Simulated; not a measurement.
# Functionals, potentials and the resistivity of LuAs (Fm-3m)

Aim: compare λ and ρ(T) of LuAs (Fm-3m) across functionals, potentials and cells.

Main program and level: unnamed code; DFT PBEsol, scalar-relativistic, plane waves, PAW, in the first sound run; inputs show where later runs differ.

### Step 1. Set-up

Symmetry: Fm-3m, No. 225, cubic system. The conventional cell has a = 5.676 Å, b = 5.676 Å, c = 5.676 Å, α = 90.00°, β = 90.00°, γ = 90.00°. Lu has 6 As at 2.84 Å nearest. As has 6 Lu at 2.84 Å nearest. Farther neighbours are not listed.

### Step 2. Relaxing cell and atoms

Lattice constant and positions set the bands and the force constants, so the cell is relaxed first.

input.yaml

```yaml
crystal:
  lattice:
    - [0.0, 2.838190747, 2.838190747]
    - [2.838190747, 0.0, 2.838190747]
    - [2.838190747, 2.838190747, 0.0]
  atoms:
    - { symbol: Lu, position: [0.5, 0.5, 0.5] }
    - { symbol: As, position: [0.0, 0.0, 0.0] }
kpoints:
  mp_grid: { grid: [10, 10, 10] }
hamiltonian:
  xc: pbesol
scf:
  occupations: { method: gaussian, width: 0.1 }
output:
  forces: true
  stress: true
  eigenvalues: true
relax:
  adjacent_minimum: "off"
  f_tol: 0.005
  max_steps: 80
  cell: { stress_tol: 0.05 }
```

Launch:

```bash
dft run input.yaml --threads 4 --pin off --max-ram 10240MiB --backend cpu --events-out ev --progress --plain --runs-dir out
```

Numbers of over 12 decimals in the logs are rounded to 6 here.

The program printed:

```text
[the first part of the log is left out]
  E_xc         = -297.405636
  E_vxc        = -339.730697  (∫ρ·V_xc dr)
  E_paw        = -9048.154338  (= ΣΔE_a)
  E_vpaw       = 580.818388  (= ΣTr[D̂ρ^β])
  E_aug_tail   = 0.000039  (compensation charges beyond the density's cutoff)
  E_ewald      = -6050.892770
  E_core_change = 2.158596  (= ΣΔE_core)
  E_smearing   = -0.002463  (= −TS)
  E_closure    = -0.000000  (closes the sum)
  Σ components = -19427.442471   (vs F -19427.442471, Δ=0.00e0)
--- Forces (eV/Å), atoms counted from 1 ---
  atom   1  Lu     0.00000000    -0.00000000     0.00000000
  atom   2  As    -0.00000000     0.00000000    -0.00000000
  max |Σ_I F_I| component: 3.24e-28 eV/Å
--- Stress (GPa, compression-positive) ---
       -0.009342      -0.000000      -0.000000
       -0.000000      -0.009342      -0.000000
       -0.000000      -0.000000      -0.009342
  P = ⅓ Tr σ = -0.0093 GPa (-0.093 kbar)
--- Band table (eV; the first three rows and the last of 47) ---
  k-point 0: bands = ["-41.9693", "-20.6619", "-20.6619", "-20.6439", "-20.6439", "-20.6439", "-12.6290", "-12.6290", "-12.6290", "2.1774", "9.1767", "9.1767", "9.1767", "9.2203", "9.2709", "9.2709", "9.2709", "14.6446", "14.6446", "14.6446", "15.4058", "15.4058", "15.4058", "16.3730"]
  k-point 1: bands = ["-41.9689", "-20.6621", "-20.6621", "-20.6438", "-20.6437", "-20.6437", "-12.6449", "-12.6297", "-12.6297", "2.3105", "9.1716", "9.1823", "9.1823", "9.2224", "9.2673", "9.2673", "9.2711", "13.4453", "13.9578", "13.9578", "15.6665", "15.6665", "15.7753", "17.1665"]
  k-point 2: bands = ["-41.9678", "-20.6627", "-20.6627", "-20.6438", "-20.6435", "-20.6435", "-12.6861", "-12.6318", "-12.6318", "2.6868", "9.1564", "9.1985", "9.1985", "9.2281", "9.2583", "9.2583", "9.2715", "11.8196", "13.0530", "13.0530", "15.9726", "16.1630", "16.1630", "18.6414"]
  k-point 46: bands = ["-41.9635", "-20.6628", "-20.6610", "-20.6436", "-20.6427", "-20.6416", "-12.7358", "-12.7110", "-12.6831", "3.8309", "9.1953", "9.2185", "9.2329", "9.2478", "9.2494", "9.2571", "9.2677", "10.8871", "11.3040", "11.3552", "16.1914", "17.3809", "17.7797", "19.1654"]
--- Relaxed structure (4 steps of the walk, 3 accepted, 1 SCFs on fresh bases) ---
  F+E_penalty+E_count = -19427.44247144 eV   max|allowed force component| = 1.743e-28 eV/Å   (the final SCF, on the basis selected at the relaxed cell)
  cell:  # Å, volume = 44.1301 Å³
    - [0, 2.804799, 2.804799]
    - [2.804799, 0, 2.804799]
    - [2.804799, 2.804799, 0]
  atoms:
    - { symbol: Lu, position: [0.500000, 0.500000, 0.500000] }
    - { symbol: As, position: [0, 0, 0] }
```

It took 5.8 s on 4 threads of Arm Neoverse V2, shared host; peak memory 0.39 GiB.

The steps of the relaxation:

```
step  energy less that of the first step (eV)  largest force component (eV/Å)  pressure (GPa)  volume (Å³)
   1                                   0.0000                          0.0000           -2.82        45.73
   2                                   0.0034                          0.0000            3.64        42.42
   3                                  -0.0148                          0.0000           -0.18        44.22
   4                                  -0.0149                          0.0000            0.00        44.13
   5                                  -0.0145                          0.0000           -0.01        44.13
```

The log counts 1 steps on a newly chosen plane-wave basis, not all of them marked here; energy and pressure can jump at such steps. Relaxation step 2 was tried and not accepted.

```
conventional cell, symmetrised  before  after  change
                         a (Å)   5.676  5.610  -1.2 %
                         b (Å)   5.676  5.610  -1.2 %
                         c (Å)   5.676  5.610  -1.2 %
              volume (Å³/atom)   22.86  22.07  -3.5 %
```

The relaxed structure:

```xyz
2
Lattice="0.0000 2.8048 2.8048 2.8048 0.0000 2.8048 2.8048 2.8048 0.0000" Properties=species:S:1:pos:R:3 pbc="T T T"
Lu    2.8048    2.8048    2.8048
As    0.0000    0.0000    0.0000
```

Numbers from this step:

```
pressure          : -0.009342 GPa
volume per atom   : 22.07 Å³
metallic on mesh  : yes
gap on the k-mesh : 0 eV
```

The largest force is now zero by symmetry and the largest stress component 0.0093 GPa.

### Step 3. Relaxing tightly for phonons (LDA, PAW)

The cell is relaxed at this level, with tight thresholds.

This step: DFT LDA, scalar-relativistic, plane waves, PAW.

input.yaml

```yaml
crystal:
  lattice:
    - [0.0, 2.8047991491, 2.8047991491]
    - [2.8047991491, 0.0, 2.8047991491]
    - [2.8047991491, 2.8047991491, 0.0]
  atoms:
    - { symbol: Lu, position: [0.5, 0.5, 0.5] }
    - { symbol: As, position: [0.0, 0.0, 0.0] }
kpoints:
  mp_grid: { grid: [10, 10, 10] }
hamiltonian:
  xc: lda
scf:
  occupations: { method: methfessel_paxton, width: 0.2 }
output:
  forces: true
  stress: true
  eigenvalues: true
relax:
  adjacent_minimum: "off"
  f_tol: 0.001
  max_steps: 60
  cell: { stress_tol: 0.01 }
```

The program printed:

```text
[the first part of the log is left out]
  E_xc         = -298.248975
  E_vxc        = -341.262000  (∫ρ·V_xc dr)
  E_paw        = -8890.014177  (= ΣΔE_a)
  E_vpaw       = 571.686685  (= ΣTr[D̂ρ^β])
  E_aug_tail   = 0.000037  (compensation charges beyond the density's cutoff)
  E_ewald      = -6120.052366
  E_core_change = 4.393865  (= ΣΔE_core)
  E_smearing   = -0.001630  (= −TS)
  E_closure    = 0.000000  (closes the sum)
  Σ components = -19269.666529   (vs F -19269.666529, Δ=0.00e0)
[...]
--- Stress (GPa, compression-positive) ---
        0.004790      -0.000000      -0.000000
       -0.000000       0.004790      -0.000000
       -0.000000      -0.000000       0.004790
  P = ⅓ Tr σ = 0.0048 GPa (0.048 kbar)
--- Band table (eV; the first three rows and the last of 47) ---
[...]
--- Relaxed structure (4 steps of the walk, 3 accepted, 1 SCFs on fresh bases) ---
[...]
cell:  # Å, volume = 42.6509 Å³
    - [0, 2.773104, 2.773104]
    - [2.773104, 0, 2.773104]
    - [2.773104, 2.773104, 0]
  atoms:
    - { symbol: Lu, position: [0.5, 0.5, 0.5] }
    - { symbol: As, position: [0, 0, 0] }
```

Elapsed: 5.8 s, on 4 threads; peak memory 0.38 GiB.

The steps of the relaxation:

```csv
step,energy less that of the first step (eV),largest force component (eV/Å),pressure (GPa),volume (Å³)
1,0.0000,0.0000,-2.92,44.13
2,0.0083,0.0000,4.28,40.87
3,-0.0141,0.0000,-0.20,42.75
4,-0.0142,0.0000,0.01,42.65
5,-0.0139,0.0000,0.00,42.65
```

The log counts 1 steps on a newly chosen plane-wave basis, not all of them marked here; energy and pressure can jump at such steps. Relaxation step 2 was tried and not accepted.

```csv
"conventional cell, symmetrised",before,after,change
a (Å),5.610,5.546,-1.1 %
b (Å),5.610,5.546,-1.1 %
c (Å),5.610,5.546,-1.1 %
volume (Å³/atom),22.07,21.33,-3.4 %
```

The relaxed structure:

```
Lu As
1.0
     0.00000    2.77310    2.77310
     2.77310    0.00000    2.77310
     2.77310    2.77310    0.00000
Lu As
1 1
Direct
  0.50000 0.50000 0.50000
  0.00000 0.00000 0.00000
```

This step gave:

- pressure: 0.004790 GPa
- volume per atom: 21.33 Å³

The largest force is now zero by symmetry and the largest stress component 0.0048 GPa, small enough for phonons.

### Step 4. Resistivity: LDA at its own relaxed cell

The functional sets the lattice constant, the bands and the force constants.

input.yaml

```yaml
crystal:
  lattice:
    - [0.0, 2.7731035422, 2.7731035422]
    - [2.7731035422, 0.0, 2.7731035422]
    - [2.7731035422, 2.7731035422, 0.0]
  atoms:
    - { symbol: Lu, position: [0.5, 0.5, 0.5] }
    - { symbol: As, position: [0.0, 0.0, 0.0] }
kpoints:
  mp_grid: { grid: [8, 8, 8] }
hamiltonian:
  xc: lda
scf:
  occupations: { method: methfessel_paxton, width: 0.2 }
output:
  eigenvalues: true
phonons:
  method: dfpt
  qmesh: [2, 2, 2]
  temperatures: { t_max: 1000, t_step: 50 }
  qpath:
    path:
      - [[0.0, 0.0, 0.0], [0.5, 0.0, 0.5], [0.625, 0.25, 0.625]]
      - [[0.375, 0.375, 0.75], [0.0, 0.0, 0.0], [0.5, 0.5, 0.5], [0.5, 0.25, 0.75], [0.5, 0.0, 0.5]]
    npoints: 10
  electrical_resistivity:
    mesh: [12, 12, 12]
    temperatures: [20.0, 50.0, 80.0, 100.0, 150.0, 200.0, 273.0, 300.0, 400.0, 500.0, 600.0, 800.0]
  superconductivity: { mesh: [12, 12, 12], eliashberg_equations: false }
```

The program printed:

```text
[...]
Crystal: 2 atoms, lattice volume = 42.651 Å³
Basis set: ecut = 420 eV, 869 PW (Γ), exchange–correlation on 54×54×54 points (8 copies of the dense FFT grid, shifted against one another)
Bands: 24, of which v1, the nominal top of the filled ones, is band 20 counted from 1 (19 counted from 0)
Symmetry: 48 space group operations
k-points: 29 of 512
[...]
SCF iter   1: F=—  HF=-19269.668486 eV  |F-HF|=—  |Δ(HF+E_count)|=         —  Δρ=4.06e-3  dr2=3.72e-3  ethr=1.77e-3  ⟨swp⟩=5.3  Hψ=3298  notcnv=0
[...]
SCF iter  10: F=-19269.664947 eV  HF=-19269.664947 eV  |F-HF|=3.64e-12  |Δ(HF+E_count)|=    0.00e0  S|Δr|=    0.00e0  Δρ=2.56e-9  dr2=1.18e-15  ethr=1.00e-12  ⟨swp⟩=6.6  Hψ=3626  notcnv=0
SCF 1 converged in 10 iterations: F = -19269.664947 eV  dr2 = 1.18e-15
[...]
iter 1 solved again at ethr=6.94e-9 eV; its pass at ethr=3.10e-3 eV (dr2=2.78e-6 eV) is discarded
SCF iter   1: F=—  HF=-19269.664943 eV  |F-HF|=—  |Δ(HF+E_count)|=         —  Δρ=4.71e-7  dr2=4.15e-11  ethr=6.94e-9  ⟨swp⟩=5.8  Hψ=6894  notcnv=0
eigensolver tolerance schedule: the retry pair's looser diagonalisation over-reported the residual by 66940.17 of it (diagonalisation noise at 0.18 of the residual, at the tolerance the schedule requests for it); recorded, not acted on — ethr = c·dr2/N_el stays at c = 1.0e-1
[...]
SCF iter   2: F=—  HF=-19269.664947 eV  |F-HF|=—  |Δ(HF+E_count)|=   3.93e-6  S|Δr|=    0.00e0  Δρ=3.92e-7  dr2=6.32e-11  ethr=1.00e-12  ⟨swp⟩=4.3  Hψ=2331  notcnv=0
[...]
SCF iter   4: F=-19269.664947 eV  HF=-19269.664947 eV  |F-HF|=1.09e-11  |Δ(HF+E_count)|=  7.28e-12  S|Δr|=    0.00e0  Δρ=1.53e-7  dr2=4.93e-12  ethr=1.00e-12  ⟨swp⟩=3.0  Hψ=1809  notcnv=0
SCF 2 converged in 4 iterations: F = -19269.664947 eV  dr2 = 4.93e-12
phonons: the bands overlap, so this run is a metal and interpolates without the dipole-dipole term. If the crystal is really an insulator or semiconductor, its LO-TO splitting is missing
NSCF: frozen V_eff on 29 k-points
[...]
DFPT response loops at q = (0, 0, 0) (fractional): preconditioner auto → Kerker (q_TF=auto, 2.699 Å⁻¹) (partly filled bands, converged f_vac=0.000); β = 1.00, the filter's whole step (`scf.mixing.beta` (0.50) is not read by the response loops under this deck's `scf.mixing.preconditioner`; to damp them name `kerker` or `kerker_dos`, under which they read `scf.mixing.beta`, and type it under 1.00, their step now; both keys bind the ground state too); Broyden in place of MSR1
[...]
SCF iter   1: F=—  HF=-19269.668486 eV  |F-HF|=—  |Δ(HF+E_count)|=         —  Δρ=4.06e-3  dr2=3.72e-3  ethr=1.77e-3  ⟨swp⟩=5.3  Hψ=3298  notcnv=0
[...]
SCF iter  10: F=-19269.664947 eV  HF=-19269.664947 eV  |F-HF|=3.64e-12  |Δ(HF+E_count)|=  3.64e-12  S|Δr|=    0.00e0  Δρ=2.68e-9  dr2=1.10e-15  ethr=1.00e-12  ⟨swp⟩=4.1  Hψ=1744  notcnv=0
SCF 3 converged in 10 iterations: F = -19269.664947 eV  dr2 = 1.10e-15
[...]
SCF converged after 10 iterations
Stability not checked: this state was not tested for a lower state beside it, because cold or Methfessel-Paxton smearing, or corrected tetrahedra, fill the levels in a way that the test cannot read (fill_not_monotonic; see scf.lower_state_search)
Free energy (F): -19269.664947 eV
[...]
Internal energy: -19269.665044 eV  (E = F + TS)
E sigma→0 (E₀):  -19269.664971 eV
Entropy (-TS):   0.000097 eV (0.049 meV/atom)
Fermi energy:    14.277373 eV
Step filling:    the computed levels leave a gap of 0.0000 eV = 0.0 smearing widths at the electron count; against every level under it full and every level over it empty, smearing changes F+E_penalty+E_count by -0.663 meV and its σ→0 estimate by -0.687 meV
[...]
--- Band table (eV; the first three rows and the last of 29) ---
  k-point 0: bands = [... 16 lower, 9.6701, 15.1143, 15.1143, 15.1143, 15.7315, 15.7315, 15.7315, 16.7534]
  k-point 1: bands = [... 16 lower, 9.6704, 13.4452, 14.1167, 14.1167, 16.1091, 16.1091, 16.2212, 17.9638]
  k-point 2: bands = [... 16 lower, 9.6710, 11.4322, 13.0190, 13.0190, 16.5297, 16.8650, 16.8650, 19.9786]
  k-point 28: bands = [... 16 lower, 9.6693, 11.4733, 11.4733, 11.5094, 17.4232, 17.4232, 17.8684, 19.5836]
--- Phonons (Γ-DFPT): 2 representative perturbations + reference (Σ response iterations 8) ---
  ASR residual: 1.645e-6 → 0.000e0 eV/Å²; symmetrization residual: 1.073e-7 eV/Å²
  ASR residual per site (eV/Å²): 9.52e-7 1.65e-6
  Γ frequencies (cm⁻¹): 0.00 0.00 0.00 182.09 182.09 182.09
--- Phonons (arbitrary-q DFPT): 3 irreducible q on the 2×2×2 mesh ---
  q = [0.0000, 0.0000, 0.0000] (star 1, of the zone-centre solve; hermiticity 3.36e-8, symmetrization 3.11e-12): -0.00 0.00 0.00 182.09 182.09 182.09
  q = [0.0000, 0.0000, -0.5000] (star 4, 2 solved perturbations on 150 of 512 k-point pairs; hermiticity 7.37e-14, symmetrization 1.97e-12): 100.77 100.77 153.58 175.15 175.15 206.29
  q = [0.0000, -0.5000, -0.5000] (star 3, 4 solved perturbations in 308 linear systems a pass and spin channel, the states on 95 of 512 k-point pairs; hermiticity 3.13e-8, symmetrization 2.38e-12): 75.94 75.94 91.71 181.65 181.65 204.13
  sum rule: each row above includes the acoustic sum rule's correction from the zone centre's row sums; it moved no ω² by more than (0.08 cm⁻¹)²
  mesh force constants: q→R imaginary residual 3.50e-17; ASR residual 1.645e-6 → 0.000e0 eV/Å²; symmetrization residual 7.105e-15 eV/Å²
  interpolated dispersion: 62 rows × 6 modes
  density of states and harmonic sums: on the 20×20×20 q-mesh, interpolated from the force constants of a 2×2×2 supercell (no non-analytic term)
  largest difference from the sums on the solved wave vectors: F 7.73e-2 eV, S 1.10e-4 and C_V 3.23e-5 eV/K
  zero-point energy: 0.052649 eV/cell   skipped modes (ω ≤ 0): 3   left out of the sums: 6.25e-5 of the cell's modes: C_V's classical limit lies that fraction below 3 k_B per atom; for a crystal, a wire or a layer, F and S can be off by more, and a phonons.interpolated_qmesh denser along its periods is the remedy for the sampling
--- Electrical resistivity: potentials and phonons of a 2×2×2 supercell ---
  scattering by harmonic phonons alone, with no dipole-dipole term; scattering by other electrons, impurities, surfaces and spin disorder is left out, and so is spin–orbit coupling
  the resistivity is that of a variational response, whose dependence on the energy is improved iteratively
  at the Fermi level of each mesh (of a tensor a third of its trace):
           mesh   spin    states/(eV spin)  plasma energy (eV)         λ      λ_tr    ħω_log (meV)
       12×12×12                     0.1149              2.8659    0.1124    0.1194          18.379
          6×6×6                     0.1413              2.3586    0.1247    0.1277          19.657
          3×3×3                     0.1840              1.9975    0.1120    0.1203          19.104
  resistivity on the deck's mesh, µΩ·cm:
     T (K)       trace/3  mesh converged            xx            yy            zz    lowest order   relaxation time
     20.00     3.0274e-2              no     3.0274e-2     3.0274e-2     3.0274e-2       4.9578e-2         3.9608e-2
     50.00     5.5931e-1              no     5.5931e-1     5.5931e-1     5.5931e-1       7.8559e-1         5.6573e-1
     80.00      2.0593e0              no      2.0593e0      2.0593e0      2.0593e0        2.4712e0          1.9888e0
    100.00      3.3865e0              no      3.3865e0      3.3865e0      3.3865e0        3.8058e0          3.2413e0
    150.00      6.8573e0              no      6.8573e0      6.8573e0      6.8573e0        7.1995e0          6.5161e0
    200.00      1.0175e1              no      1.0175e1      1.0175e1      1.0175e1        1.0486e1          9.6526e0
    273.00      1.4785e1              no      1.4785e1      1.4785e1      1.4785e1        1.5123e1          1.4015e1
    300.00      1.6449e1              no      1.6449e1      1.6449e1      1.6449e1        1.6808e1          1.5590e1
    400.00      2.2509e1              no      2.2509e1      2.2509e1      2.2509e1        2.2975e1          2.1327e1
    500.00      2.8481e1              no      2.8481e1      2.8481e1      2.8481e1        2.9080e1          2.6979e1
    600.00      3.4400e1              no      3.4400e1      3.4400e1      3.4400e1        3.5155e1          3.2579e1
    800.00      4.6117e1              no      4.6117e1      4.6117e1      4.6117e1        4.7239e1          4.3645e1
  mean free path at 20 K (of a tensor a third of its trace): 18575 nm by what each carries, 15586 by the Fermi surface alone
[...]
Hall coefficient in a weak field at 50 K (a third of the trace): 1.740e-9 m³/C (as a tensor it moves by 7.3 % between the two finest meshes); by each state's relaxation time: 1.005e-9 m³/C; by a constant relaxation time: (none: it, or that of a finer mesh, parts from a neighbouring mesh's by over half of the finer one's)
[...]
the resistivity times a path that all electrons share, by the Fermi surface of the deck's mesh alone (a third of the trace): 4.719e-15 Ω·m²
  not converged in the mesh (λ; λ_tr; the resistivity at 20 K by 10.50 %; the resistivity at 50 K by 42.09 %; the resistivity at 80 K by 51.09 %; the resistivity at 100 K by 53.08 %; the resistivity at 150 K by 55.00 %; the resistivity at 200 K by 55.47 %; the resistivity at 273 K by 55.29 %; the resistivity at 300 K by 55.11 %; the resistivity at 400 K by 54.12 %; the resistivity at 500 K by 52.87 %; the resistivity [...]
  vibrations of 8 cells: unjudged by the run; compare a larger repeat
  the changes of the potential over all sites missed a rigid shift's by 0.00 % (the site terms' by 0.03 %)
  at the force constants' own smearing the fine mesh and the k-points of their solves give squared frequencies that differ by 1.9 % of the larger at the most, at (0, 0, -0.5)
--- Superconductivity: potentials and phonons of a 2×2×2 supercell ---
  pairing by harmonic phonons, in the closed forms alone; spin fluctuations are left out, and so is spin–orbit coupling
           mesh         λ    ħω_log (meV)  μ* declared at (meV)
       12×12×12    0.1124          18.379               20.879
          6×6×6    0.1247          19.657               21.446
          3×3×3    0.1120          19.104               20.301
  λ by the species' shares of the modes' patterns: Lu 0.0385, As 0.0739
  transition temperature on the deck's mesh (K), isotropic and anisotropic, restricted to the Fermi surface (FSR) and over the full bandwidth (FBW), and the last with the density of states resolved in a narrower window:
        μ*   McMillan   Allen–Dynes      iso. FSR      iso. FBW    aniso. FSR    aniso. FBW  narrow window
      0.08      0.000         0.000             -             -             -             -              -
      0.10      0.000         0.000             -             -             -             -              -
      0.12          -             -             -             -             -             -              -
      0.13          -             -             -             -             -             -              -
      0.14          -             -             -             -             -             -              -
      0.16          -             -             -             -             -             -              -
      0.20          -             -             -             -             -             -              -
  not judged without the Eliashberg equations: between neighbouring meshes, the two finest first, λ moves by 10.93 % and 10.23 %
  vibrations of 8 cells: unjudged by the run; compare a larger repeat
[...]
```

The job ended after 70 s (4 threads; peak memory 1.6 GiB).

This step gave:

* zero point energy: 0.05265 eV/cell
* share of imaginary modes in the plain interpolation between solved wavevectors: 0
* highest frequency, solved or plainly interpolated: 206.3 cm⁻¹
* Debye temperature (second moment): 278 K
* resistivity at 300 K: 16.45 μΩ cm
* coupling constant λ: 0.1124
* density of states at the Fermi level: 0.1149 states/eV a spin and cell
* log mean phonon energy ħω_log: 18.38 meV
* transport coupling constant λ_tr: 0.1194, 0.1194, 0.1194 (xx, yy, zz)
* Drude plasma energy: 2.866, 2.866, 2.866 eV (xx, yy, zz)
* resistivity times mean free path: 47.19, 47.19, 47.19 × 10⁻¹⁶ Ω m² (xx, yy, zz)
* second-moment phonon energy ħω₂: 20.88 meV
* coupling λ by branch: 0.0073, 0.00761, 0.0127, 0.0428, 0.0224, 0.0196 (branches by rank of frequency)

[end of part 1 of 4]

[Logs are printed without paths, hosts, clocks, repeated set-up lines and the standing remarks that a program may print on its own settings, such as how far it seeks lower states.]

[Hosts, paths, dates, database ids (printed as entryN), source tags and the programs' standing remarks are cut or masked in the printed files.]
